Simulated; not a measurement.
## The BiCl3 monolayer between two gates: cost of one run

Plane-wave DFT, PBE-D3(BJ), built-in PAW. The cell holds 8 atoms.

Input file input.yaml:

```yaml
crystal:
  lattice:
    - [6.9795195404, 0.0, 0.0]
    - [-3.4897597702, 6.0444412282, 0.0]
    - [0.0, 0.0, 35.9147912621]
  atoms:
    - { symbol: Cl, position: [0.6456708446, 0.0, 0.4566363725] }
    - { symbol: Cl, position: [0.0, 0.6456708446, 0.4566363725] }
    - { symbol: Cl, position: [0.3543291554, 0.3543291554, 0.4566363725] }
    - { symbol: Bi, position: [0.3333333333, 0.6666666667, 0.5] }
    - { symbol: Bi, position: [0.6666666667, 0.3333333333, 0.5] }
    - { symbol: Cl, position: [0.3543291554, 0.0, 0.5433636275] }
    - { symbol: Cl, position: [0.0, 0.3543291554, 0.5433636275] }
    - { symbol: Cl, position: [0.6456708446, 0.6456708446, 0.5433636275] }
  periodic: [true, true, false]
  symmetry: { detect: true }
total_charge: -0.042188
kpoints:
  mp_grid: { grid: [38, 38, 1] }
hamiltonian:
  xc: pbe
  dispersion: d3bj
scf:
  occupations: { method: fermi_dirac, width: 0.02585 }
  convergence: { dr2_threshold: 1.0e-10 }
  lower_state_search: standard
output:
  forces: true
  eigenvalues: true
  write_potential: true
  write_density: true
  volumetric_format: npy
external_charges:
  - { charge: 0, barrier: 10, axis: 3, height: 24.015, sigma: 0.25 }
  - { charge: 0.021094, axis: 3, height: 25.515, sigma: 0.5 }
  - { charge: 0, barrier: 10, axis: 3, height: 11.9, sigma: 0.25 }
  - { charge: 0.021094, axis: 3, height: 10.4, sigma: 0.5 }
```

Command:

```sh
dft run input.yaml --threads 4 --pin off --max-ram 12288MiB --backend cpu --events-out ev --progress --plain --runs-dir out
```

The cutoff in use is 420 eV. For reference, a run of the same kind (8 atoms, 91 k-points, 45 bands and 29,719 plane waves; 12 SCF cycles) took 4.3 min and 4.6 GiB on the same hardware.

What time and memory should one allow on 4 threads of Arm Neoverse V2, shared host?

A cutoff of 420 eV is a sphere of radius 10.5 Å⁻¹, so a cell of 1515 Å³ holds about V·G³/6π² = 29,611 plane waves. At two electrons a band, the 72 electrons need 37 bands, and 8 more are carried. Symmetry cuts the 38×38×1 mesh from 1444 to 140 points. The run has 140 k-points, 45 bands and 29,719 plane waves. Taking the work of a cycle as k-points × spins × bands × plane waves, that is 1.5 times the reference, or 6.6 min at the reference's 12 cycles. The run needed 13 SCF cycles, which makes it about 7.2 min. One copy of the wavefunctions takes 2.8 GiB at 16 bytes a coefficient, against 1.8 GiB in the reference; grids, projectors and work arrays come on top. Measured: about 6.9 min, with a peak of 6.2 GiB. The estimate holds within 25 %.

[Logs are printed without paths, hosts, clocks, repeated set-up lines and the standing remarks that a program may print on its own settings, such as how far it seeks lower states.]

[Hosts, paths, dates, database ids (printed as entryN), source tags and the programs' standing remarks are cut or masked in the printed files.]

[Maps of the electrostatic potential energy from the program leave out the sawtooth potential of an applied field or a dipole correction, so their vacuum need not be flat; planar profiles and work functions include it.]
